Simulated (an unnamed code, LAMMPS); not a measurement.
# Glassy Na2Si4O9 (90 atoms): a short ab initio trajectory, part 3 of 3

Wanted: a short trajectory of glassy Na2Si4O9 (90 atoms) with its pair distributions.

unnamed code; Kohn-Sham DFT, PBE, PAW (set soft_2), plane waves.

The cell: 12 Na, 54 O and 24 Si. The quench rate of 10 K/ps is many orders above laboratory rates. The network of bonds at the start is that of the classical potential that made the cell. The Brillouin zone is sampled at Γ only, in a cell whose shortest periodic width is 11 Å.

So far, density (g/cm³): step 5 (structure statistics late in the run) 2.38.

### Step 6. Single point at the last frame

The last frame is solved again with fuller output, to read the electronic structure of a thermally displaced geometry.

The input, input.yaml:

```yaml
crystal:
  lattice:
    - [10.8166, 0.0, 0.0]
    - [0.0, 10.8166, 0.0]
    - [0.0, 0.0, 10.8166]
  atoms:
    - { symbol: Na, position: [0.69738, 0.03081, 0.48347] }
    - { symbol: Na, position: [0.95669, 0.76425, 0.86609] }
    - { symbol: Na, position: [0.48817, 0.92682, 0.06114] }
    - { symbol: Na, position: [0.33681, 0.2328, 0.94474] }
    - { symbol: Na, position: [0.39832, 0.0683, 0.28697] }
    - { symbol: Na, position: [0.29348, 0.8092, 0.26589] }
    - { symbol: Na, position: [0.94107, 0.04664, 0.68483] }
    - { symbol: Na, position: [0.5877, 0.82633, 0.35431] }
    - { symbol: Na, position: [0.07322, 0.16986, 0.42861] }
    - { symbol: Na, position: [0.64546, 0.00497, 0.81724] }
    - { symbol: Na, position: [0.94435, 0.26337, 0.09909] }
    - { symbol: Na, position: [0.17927, 0.73037, 0.69632] }
    - { symbol: O, position: [0.44657, 0.11417, 0.56422] }
    - { symbol: O, position: [0.91303, 0.33844, 0.46513] }
    - { symbol: O, position: [0.24797, 0.20067, 0.33347] }
    - { symbol: O, position: [0.73786, 0.12827, 0.67963] }
    - { symbol: O, position: [0.06437, 0.59, 0.78915] }
    - { symbol: O, position: [0.55157, 0.66915, 0.75901] }
    - { symbol: O, position: [0.75249, 0.3978, 0.28062] }
    - { symbol: O, position: [0.67945, 0.30234, 0.50136] }
    - { symbol: O, position: [0.53147, 0.2996, 0.13181] }
    - { symbol: O, position: [0.10684, 0.13775, 0.72706] }
    - { symbol: O, position: [0.07684, 0.90672, 0.77653] }
    - { symbol: O, position: [0.06075, 0.88305, 0.2951] }
    - { symbol: O, position: [0.53364, 0.12348, 0.95694] }
    - { symbol: O, position: [0.71988, 0.56561, 0.89492] }
    - { symbol: O, position: [0.30678, 0.58255, 0.39299] }
    - { symbol: O, position: [0.67264, 0.60216, 0.15679] }
    - { symbol: O, position: [0.54054, 0.28225, 0.699] }
    - { symbol: O, position: [0.49184, 0.60128, 0.52811] }
    - { symbol: O, position: [0.74462, 0.81175, 0.83768] }
    - { symbol: O, position: [0.29437, 0.27431, 0.68706] }
    - { symbol: O, position: [0.73183, 0.15141, 0.10222] }
    - { symbol: O, position: [0.29776, 0.95198, 0.68414] }
    - { symbol: O, position: [0.88623, 0.56162, 0.56722] }
    - { symbol: O, position: [0.47863, 0.74513, 0.20635] }
    - { symbol: O, position: [0.36192, 0.92529, 0.42503] }
    - { symbol: O, position: [0.75717, 0.37475, 0.73266] }
    - { symbol: O, position: [0.12592, 0.64655, 0.25102] }
    - { symbol: O, position: [0.55798, 0.73387, 0.98085] }
    - { symbol: O, position: [0.06631, 0.34078, 0.22504] }
    - { symbol: O, position: [0.05997, 0.98616, 0.5187] }
    - { symbol: O, position: [0.30302, 0.94575, 0.12214] }
    - { symbol: O, position: [0.48687, 0.84531, 0.61194] }
    - { symbol: O, position: [0.24993, 0.03157, 0.90173] }
    - { symbol: O, position: [0.45838, 0.53509, 0.08639] }
    - { symbol: O, position: [0.40264, 0.37959, 0.52052] }
    - { symbol: O, position: [0.13561, 0.75077, 0.47492] }
    - { symbol: O, position: [0.69406, 0.32424, 0.95316] }
    - { symbol: O, position: [0.91063, 0.54392, 0.16425] }
    - { symbol: O, position: [0.92079, 0.41943, 0.91199] }
    - { symbol: O, position: [0.98855, 0.7628, 0.0968] }
    - { symbol: O, position: [0.79809, 0.64321, 0.35777] }
    - { symbol: O, position: [0.20286, 0.1731, 0.0941] }
    - { symbol: O, position: [0.6316, 0.99986, 0.28274] }
    - { symbol: O, position: [0.30489, 0.37781, 0.16984] }
    - { symbol: O, position: [0.49857, 0.46437, 0.31221] }
    - { symbol: O, position: [0.81026, 0.16369, 0.33602] }
    - { symbol: O, position: [0.05985, 0.98874, 0.06424] }
    - { symbol: O, position: [0.15774, 0.35864, 0.85921] }
    - { symbol: O, position: [0.05424, 0.36347, 0.64788] }
    - { symbol: O, position: [0.09549, 0.51266, 0.46183] }
    - { symbol: O, position: [0.11141, 0.54852, 0.02314] }
    - { symbol: O, position: [0.86097, 0.976, 0.18838] }
    - { symbol: O, position: [0.70078, 0.73429, 0.56145] }
    - { symbol: O, position: [0.90208, 0.813, 0.47424] }
    - { symbol: Si, position: [0.20703, 0.0257, 0.04947] }
    - { symbol: Si, position: [0.03285, 0.61921, 0.13342] }
    - { symbol: Si, position: [0.55541, 0.70824, 0.61447] }
    - { symbol: Si, position: [0.19774, 0.2775, 0.2179] }
    - { symbol: Si, position: [0.04207, 0.86853, 0.44163] }
    - { symbol: Si, position: [0.16201, 0.62281, 0.39115] }
    - { symbol: Si, position: [0.06168, 0.48478, 0.88964] }
    - { symbol: Si, position: [0.78227, 0.54835, 0.23971] }
    - { symbol: Si, position: [0.17981, 0.00391, 0.77385] }
    - { symbol: Si, position: [0.68582, 0.26254, 0.65282] }
    - { symbol: Si, position: [0.76766, 0.42613, 0.87343] }
    - { symbol: Si, position: [0.42391, 0.49905, 0.43658] }
    - { symbol: Si, position: [0.54017, 0.65856, 0.10932] }
    - { symbol: Si, position: [0.45084, 0.41542, 0.17952] }
    - { symbol: Si, position: [0.98424, 0.44609, 0.5419] }
    - { symbol: Si, position: [0.74777, 0.06922, 0.22907] }
    - { symbol: Si, position: [0.82819, 0.68412, 0.50098] }
    - { symbol: Si, position: [0.98862, 0.90196, 0.16123] }
    - { symbol: Si, position: [0.15655, 0.28518, 0.72724] }
    - { symbol: Si, position: [0.42205, 0.25699, 0.60857] }
    - { symbol: Si, position: [0.38899, 0.95874, 0.56143] }
    - { symbol: Si, position: [0.61497, 0.2202, 0.03416] }
    - { symbol: Si, position: [0.78376, 0.30386, 0.39058] }
    - { symbol: Si, position: [0.65167, 0.70045, 0.86545] }
kpoints:
  mp_grid: { grid: [1, 1, 1] }
hamiltonian:
  xc: pbe
scf:
  occupations: { method: gaussian, width: 0.025 }
output:
  forces: true
  stress: true
  populations: intrinsic
  dos:
    method: { smearing: { sigma: 0.08 } }
    de: 0.1
    projected: { site_lists: { Na: [Na], O: [O], Si: [Si] } }
  eigenvalues: true
  write_density: true
  write_potential: true
  volumetric_format: npy
  elf: true
```

The run is started by

```console
$ dft run input.yaml --threads 4 --pin off --max-ram 8192MiB --backend cpu --events-out ev --progress --plain --runs-dir out
```

Numbers of over 12 decimals in the logs are rounded to 6 here.

The log of the run:

```text
[...]
Crystal: 90 atoms, lattice volume = 1265.530 Å³
Basis set: ecut = 420 eV, 24837 PW (Γ), exchange–correlation on 150×150×150 points (8 copies of the dense FFT grid, shifted against one another)
Bands: 354, of which v1, the nominal top of the filled ones, is band 264 counted from 1 (263 counted from 0)
Symmetry: 1 space group operations
[...]
k-points: 1
[...]
SCF iter   1: F=—  HF=-63829.187833 eV  |F-HF|=—  |Δ(HF+E_count)|=         —  Δρ=2.11e-3  dr2=8.08e-2  ethr=1.77e-3  ⟨swp⟩=6.0  Hψ=1635  notcnv=0  defer=38
[...]
SCF iter   9: F=-63829.171127 eV  HF=-63829.171127 eV  |F-HF|=4.51e-9  |Δ(HF+E_count)|=   1.05e-7  Δρ=2.05e-6  dr2=4.72e-8  ethr=1.89e-11  ⟨swp⟩=17.0  Hψ=2978  notcnv=0
SCF 1 converged in 9 iterations: F = -63829.171127 eV  dr2 = 4.72e-8
[...]
WARN: The input density's exchange-correlation potential varies sharply where the density is thin. Do not read a vacuum level from v_tot or v_xc, or from such a field of the output density. On a cell that repeats whose density bears no net charge and no dipole along the vacuum's axis use v_es (v_loc + v_h of the components); [...]
SCF converged after 9 iterations
Free energy (F): -63829.171127 eV
[...]
Internal energy: -63829.171127 eV  (E = F + TS)
E sigma→0 (E₀):  -63829.171127 eV
Fermi energy:    5.193667 eV
[...]
--- Forces (eV/Å), atoms counted from 1 ---
  atom   1  Na    -0.03585686     0.15959792     0.72195134
  atom   2  Na    -0.27296832     0.11430847    -0.07493645
  atom   3  Na     0.35011394    -0.14378076    -0.16175384
  atom   4  Na     0.35584009     0.37584178    -0.07248595
  atom   5  Na    -0.19210645     0.29236000    -0.00961595
  atom   6  Na     0.17229671    -0.03404754    -0.00070969
  atom   7  Na    -0.87600649    -0.51927446    -0.24459586
  atom   8  Na    -0.52103415    -0.91159119    -0.02047310
  atom   9  Na     0.03777169     0.03275488    -0.06515311
  atom  10  Na    -0.00460288    -0.11381540     0.04585762
  atom  11  Na    -0.40018586    -0.02622912    -0.62716638
  atom  12  Na    -0.01720507     0.18586551    -0.04919666
  atom  13  O     -0.48478109    -1.39353613    -0.41552170
  atom  14  O     -0.29657985    -0.20328432    -0.44927343
[...]
atom  89  Si     0.78354546     0.10244750     1.13489697
  atom  90  Si     1.34671637     0.31575798     0.52418733
  max |Σ_I F_I| component: 6.61e-5 eV/Å
--- Stress (GPa, compression-positive) ---
        2.022162       2.246461       0.244170
        2.246462      -1.806842      -0.953080
        0.244169      -0.953080       3.744855
  P = ⅓ Tr σ = 1.3201 GPa (13.201 kbar)
--- Band table (eV) ---
[...]
--- intrinsic populations: 90 sites ---
  site symbol       q [e]
     0     Na      8.1768
     1     Na      8.2010
     2     Na      8.1912
[...]
89     Si      2.3382
  spilling = -0.000000 (of n_electrons = 528.000000)
```

The job ended after 16 s (4 threads of Arm Neoverse V2, shared host; peak memory 1.5 GiB; 63 s of CPU time).

The program notes that the exchange-correlation potential is rough where the density is thin.

Read from the output:

* free energy: -63829.1711 eV
* free energy per atom: -709.2130 eV/atom
* SCF cycles: 9
* pressure: 1.32 GPa
* r.m.s. force component: 0.7071 eV/Å
* longest force: 2.826 eV/Å
* Fermi energy: 5.194 eV
* gap (highest filled to lowest empty level): 2.723 eV

Neighbours are counted within 2.16 Å (O-Si), 3.08 Å (O-Na), the cutoffs taken from the dynamics.

Length of the force by element and coordination:

```tsv
element	coordination	atoms	mean length of the force (eV/Å)	spread	least	most
Na	all	12	0.479	0.329	0.0821	1.05
Na	3	1	0.123	0	0.123	0.123
Na	4	5	0.528	0.319	0.193	1.05
Na	5	3	0.411	0.269	0.0821	0.740
Na	6	1	1.05	0	1.05	1.05
Na	7	2	0.349	0.173	0.176	0.523
O	all	54	1.01	0.548	0.232	2.44
O	2	19	1.03	0.480	0.232	1.96
O	3	25	1.02	0.566	0.283	2.25
O	4	9	0.959	0.644	0.34	2.44
O	5	1	0.689	0	0.689	0.689
Si	all	24	1.46	0.592	0.433	2.83
```

Intrinsic-atomic-orbital charges by element and coordination:

```tsv
element	coordination	atoms	mean charge (e)	spread	least	most
Na	all	12	0.813	0.0133	0.793	0.835
Na	3	1	0.808	0	0.808	0.808
Na	4	5	0.813	0.0159	0.793	0.835
Na	5	3	0.813	0.0076	0.806	0.823
Na	6	1	0.810	0	0.810	0.810
Na	7	2	0.817	0.0178	0.799	0.834
O	all	54	-0.933	0.0731	-1.09	-0.852
O	2	19	-0.884	0.0148	-0.904	-0.852
O	3	25	-0.933	0.0664	-1.09	-0.884
O	4	9	-1.02	0.0685	-1.09	-0.910
O	5	1	-1.06	0	-1.06	-1.06
Si	all	24	1.69	0.0548	1.54	1.77
```

Density of states as counts of states in windows of 1 eV (from the Fermi level), total and the larger projections:

```tsv
from (eV)	to (eV)	total	O p	Si p	Si s
-14	-13	0.0	0.0	0.0	0.0
-13	-12	6.7	4.4	0.3	1.7
-12	-11	10.9	7.3	0.8	2.2
-11	-10	12.6	8.7	1.3	1.8
-10	-9	21.0	15.6	3.5	1.2
-9	-8	25.8	19.8	5.0	0.3
-8	-7	15.6	12.2	2.2	0.2
-7	-6	43.0	36.2	3.6	0.3
-6	-5	58.1	52.3	2.6	0.3
-5	-4	64.2	59.8	1.7	0.2
-4	-3	34.5	32.6	0.8	0.1
-3	-2	26.9	25.2	0.8	0.0
-2	-1	4.7	4.5	0.1	0.0
-1	1	0.0	0.0	0.0	0.0
1	2	2.0	0.1	0.0	0.3
2	3	4.7	0.5	0.7	0.9
3	4	11.8	1.2	2.3	2.1
4	5	26.6	2.9	8.7	3.2
```

The curve was stored every 0.10 eV, coarse against its broadening of 0.08 eV, so these counts are rough.

Between -26 and -14 eV lie 180 more states.

The stored curve holds about 504 of the 528 electrons; the rest, give or take the few that broadening carries across the Fermi level, lie in deeper levels below its range.

The levels nearest the highest filled one (over half full), pooled over k-points and spins:

```tsv
level less the highest filled one (eV)	occupation
-1.06	2
-1.04	2
-0.934	2
-0.629	2
-0.0905	2
0	2
2.72	0
4.20	0
4.29	0
4.41	0
4.69	0
4.75	0
```

Electrostatic potential energy in the bc plane at fractional x = 0.060, with atoms of Na and O and Si within 0.2 Å of it. With pseudopotentials it is smooth inside the atoms' cores, unlike the true potential.

Values in eV, 13 rows by 16 columns, each cell a mean:
```
  8   8   8   8   8   7   0 -22 -19   2   8   7   7   8   9   9
  8   8   8   8   8   7  -7 -42 -37  -4   7   7   5   8   8   9
  6   6   4   6   4   5   3  -5 -12 -38  -9   7   7   2 -29  -9
  5  -1 -16   2  -1  -5   0   8   7  -4   5   7   7   7 -10   0
  8   7   6   6   3 -33 -30   4   7   9   8   7   7   9  10   9
 -7   8   7   6   7   0  -7  -8   1   7   8   8   7   5   6 -11
-18   5 -10  -6   5   6   0 -12 -22   3   6   6  -1 -24 -26 -29
  7   2 -35 -25   4   8   8   1 -11   1   1   4  -2 -34 -35  -2
  8   6   2   4   8  10  10  10   8   4   3   6   6 -13 -27   3
  8   8   8   8   2 -24  -2  10   8   3  -3   6   8 -11 -29   1
  6   8   8   8   2 -20   0   9   2 -22 -25   0   6  -1 -13  -3
-15   8   8   7   7   9  10   9   0 -32 -35  -3   3   2  -6 -22
-18   7   8   8   7   8   8   6 -10 -10   1   6   7   8   6 -20
```
Columns run along b (10.8 Å; values clipped at the 3rd and 97th percentile), rows up along c (10.8 Å). Atoms in or near the plane, at fractional coordinates: Na at (0.17, 0.43), O at (0.59, 0.79), O at (0.91, 0.78), O at (0.88, 0.30), O at (0.34, 0.23), O at (0.99, 0.52), O at (0.99, 0.06), O at (0.36, 0.65), Si at (0.87, 0.44), Si at (0.48, 0.89).

ELF in the bc plane at fractional x = 0.060, with atoms of Na and O and Si within 0.2 Å of it. It is the smooth field of the valence electrons, not physical close to the nuclei.

Ten even steps from '0' (0.00) to '9' (0.84), each cell a mean:
```
642000000000126897520000000246
000000000122211343100000000000
000000002344412235542000014432
311232002444422599986100169986
413787411222224896798300599898
316999621221102798897200699788
116999622688620389984000489996
004998415987972024530000145531
101364116975983000000000000011
852000015899962110000010001468
996100002466424653001343114898
796112100011269997202676424995
983266620000389898413788622698
740464640000279998423566411257
100366620000036775211222246531
100022101232001211243101699984
200000025888510003677402895797
200000368989950015899611798896
000000369858961015898410268862
320000147999830012564222223333
873000013687400132112577632488
896100000122002688523789732797
797100000000026899842578622796
995100000000037999841145301699
```
Columns run along b (10.8 Å), rows up along c (10.8 Å). Atoms in or near the plane, at fractional coordinates: Na at (0.17, 0.43), O at (0.59, 0.79), O at (0.91, 0.78), O at (0.88, 0.30), O at (0.34, 0.23), O at (0.99, 0.52), O at (0.99, 0.06), O at (0.36, 0.65), Si at (0.87, 0.44), Si at (0.48, 0.89).

Mean intrinsic-atomic-orbital charges: Na +0.81, O -0.93, Si +1.69 e.

Local excerpt of 13 atoms (numbers count through the whole input) about O36, which has 4 bonded neighbours where the commonest count for O is 3; x, y, z are measured from there.

```tsv
atom	x	y	z	distance (Å)	bonds	intrinsic-atomic-orbital charge (e)	Fx	Fy	Fz (eV/Å)
O36	0.00	0.00	0.00	0.00	4	-1.09	0.00	1.05	0.66
Si79	0.67	-0.94	-1.05	1.56	4	1.68	-0.55	-0.56	0.81
Na8	1.18	0.88	1.60	2.17	6	0.81	-0.52	-0.91	-0.02
Na6	-2.00	0.69	0.64	2.21	7	0.80	0.17	-0.03	0.00
Na3	0.10	1.97	-1.57	2.52	5	0.81	0.35	-0.14	-0.16
O40	0.86	-0.12	-2.44	2.59	3	-0.92	0.41	0.25	-0.25
O46	-0.22	-2.27	-1.30	2.63	2	-0.90	-0.08	-1.15	-0.53
O28	2.10	-1.55	-0.54	2.66	2	-0.89	1.19	-0.25	0.12
O43	-1.90	2.17	-0.91	3.02	4	-1.07	-0.03	-0.09	0.33
O57	0.22	-3.04	1.15	3.25	2	-0.88	0.38	-0.29	0.96
O27	-1.86	-1.76	2.02	3.26	3	-0.89	-0.55	0.24	-0.01
O37	-1.26	1.95	2.37	3.31	4	-1.03	-0.12	-0.23	-0.66
O55	1.65	2.76	0.83	3.32	5	-1.06	-0.24	0.63	0.11
```

The column of bonds counts only the pairs O-Si within 2.16 Å, O-Na within 3.08 Å; other neighbours, such as metal atoms beside each other in a compound, aren't counted, and periodic images can show an atom twice.

### Step 7. Outcome

```
mean temperature, second half                    : 347 K
temperature swing, second half                   : 24.35 K
mean pressure, second half                       : 0.8682 GPa
free energy per atom                             : -709.2130 eV/atom
pressure                                         : 1.32 GPa
r.m.s. force component                           : 0.7071 eV/Å
gap (highest filled to lowest empty level) : 2.723 eV
wall time of the 3 DFT runs                      : 38 min
```

**Reading.** Over the second half of 318 fs the temperature averages 347 K with swings of 24 K r.m.s. The mean temperature of 347 K lies well off the 300 K of the input, so the thermostat hasn't yet brought the run to equilibrium. The count of bonds goes from 155 in the first frame to 154 in the last, by one set of cutoffs: 14 pairs passed out of them and 13 came within. The run spans 0.32 ps, too short for its means to be equilibrium values. With the cutoffs above, 42 % of Na atoms have 4, 46 % of O atoms have 3 and all Si atoms have 4 bonded neighbours. 78 % of the oxygens bridge two formers (Si) and 22 % are non-bridging.

Between filled and empty levels lie 2.72 eV (at Γ alone); a semilocal functional tends to put such gaps too low. In a disordered cell it changes from sample to sample, and tail or defect levels can set it.

**Limits.** The network of bonds at the start is that of the classical potential that made the cell; in DFT 14 of its 155 bonded pairs passed out of the cutoffs and 13 came within them. The stress is far from hydrostatic: its diagonal is 2.0, -1.8, 3.7 GPa, compression counted positive. The pressure of a single frame lacks the kinetic term, about 0.34 GPa here.

Against the measurements quoted at the start:

```tsv
quantity	measured	this cell	difference	method of the measurement
nearest Na–O distance	2.425 Å	2.28 Å	-6.0 %	neutron diffraction
nearest Si–Na distance	3.8 Å	3.38 Å	-11.1 %	Na K-edge XAFS
nearest Na–Na distance	3.2 Å	3.35 Å	+4.7 %	Na K-edge XAFS
```

The cell differs from the measured distances by up to 11.1 %. Distances of this cell are positions of the first main peak of g(r), or bond means where the peak is narrow; means over all bonds within a cutoff lie farther out for broad shells. The network comes from the model that made the cell; in DFT 14 of its 155 bonded pairs passed out of the cutoffs and 13 came within them.

[Logs are printed without paths, hosts, clocks, repeated set-up lines and the standing remarks that a program may print on its own settings, such as how far it seeks lower states.]

[Hosts, paths, dates, database ids (printed as entryN), source tags and the programs' standing remarks are cut or masked in the printed files.]
